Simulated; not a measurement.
# Ag3As (model cell, started as anti-ReO3 type), mode at Γ of 59.2i cm⁻¹, pattern of space group no. 38: energy from the parent against largest atomic shift, fitted and tested on a withheld row

System: Ag3As (model cell, started as anti-ReO3 type), mode at Γ of 59.2i cm⁻¹, pattern of space group no. 38, 1 As and 3 Ag in the cell. Cell as run: a = 5.003, b = 5.003, c = 5.003 Å, angles 90.0, 90.0, 90.0°, 4 atoms. From the study “Ag3As (model cell, started as anti-ReO3 type): a soft mode frozen in”.

Method: DFT PBE, scalar-relativistic, plane waves, PAW. Settings shared by all rows: cutoff 420 eV. Each path keeps the symmetry of its pattern, so a lower phase may lie along a pattern not tried. The volume moved by more than a tenth on the k mesh of the start, so the energy gain is rough. An optical mode within 15 cm⁻¹ of zero is at the mercy of small errors in the force constants, and even its sign is uncertain. The starting cell was built on a prototype and not taken from a measurement, so the phase need not exist.

Results; the value marked ? is withheld:

```csv
largest atomic shift (Å),energy from the parent (meV/atom)
0,0.00
0.04,-0.77
0.08,?
0.14,-8.73
0.22,-18.82
0.32,-29.70
0.45,-24.36
0.6,52.02
```

**Question.** What energy from the parent should the row at largest atomic shift = 0.08 Å hold? Fit a suitable law to the other rows.

**Law.** Measured from the parent, where it is zero, the energy is expanded in even powers of the amplitude, as for a mode whose two signs are alike. In symbols, E = c2 u² + c4 u⁴ + c6 u⁶, with energy from the parent in meV/atom.

**Fit.** Least squares on 6 rows gives c2 = -471.119, c4 = 1764.94 and c6 = -152.634.

| largest atomic shift (Å) | computed | fit | computed − fit |
| --- | --- | --- | --- |
| 0.04 | -0.77 | -0.749 | -0.021 |
| 0.14 | -8.73 | -8.557 | -0.173 |
| 0.22 | -18.82 | -18.685 | -0.135 |
| 0.32 | -29.70 | -29.900 | 0.200 |
| 0.45 | -24.36 | -24.295 | -0.065 |
| 0.6 | 52.02 | 52.012 | 0.008 |

The quadratic term is negative, so the parent is unstable along this mode; the fit's minimum lies at u = 0.369 Å, 31.8 meV/atom down.

**Prediction.** At largest atomic shift = 0.08 Å the law predicts -2.943 meV/atom. The computed value is -3.02 meV/atom, 0.077 below the prediction. The row lies between fitted rows, so this is an interpolation. The miss is smaller than the rms residual of the fit, 0.124.

Measured cost of this study's runs, whether or not they are used above (Ag3As, 4 atoms, cutoff 420 eV), all on 4 threads of Arm Neoverse V1, shared host:

| run | level | k-mesh | q-mesh | runs | wall time |
| --- | --- | --- | --- | --- | --- |
| SCF | PBE | 4×4×4 | – | 1 | 1.2 s |
| cell relaxation | PBE | 6×6×6 | – | 6 | 3.7 s to 1.9 min each |
| SCF | PBE | 6×6×6 | – | 27 | 1.5 to 6.9 s each |
| DFPT phonons and Raman tensors | PBE | 6×6×6 | – | 1 | 6.2 min |
| DFPT phonons | PBE | 6×6×6 | 2×2×2 | 1 | 2.7 min |
| SCF | PBE, spin-orbit | 6×6×6 | – | 1 | 15 s |
| DFPT phonons | PBE | 6×6×6 | – | 1 | 3.8 min |
| cell relaxation | PBE | 12×12×12 | – | 1 | 2 min |
| DFPT phonons | PBE | 12×12×12 | – | 1 | 14 min |

[Logs are printed without paths, hosts, clocks, repeated set-up lines and the standing remarks that a program may print on its own settings, such as how far it seeks lower states.]

[Hosts, paths, dates, database ids (printed as entryN), source tags and the programs' standing remarks are cut or masked in the printed files.]
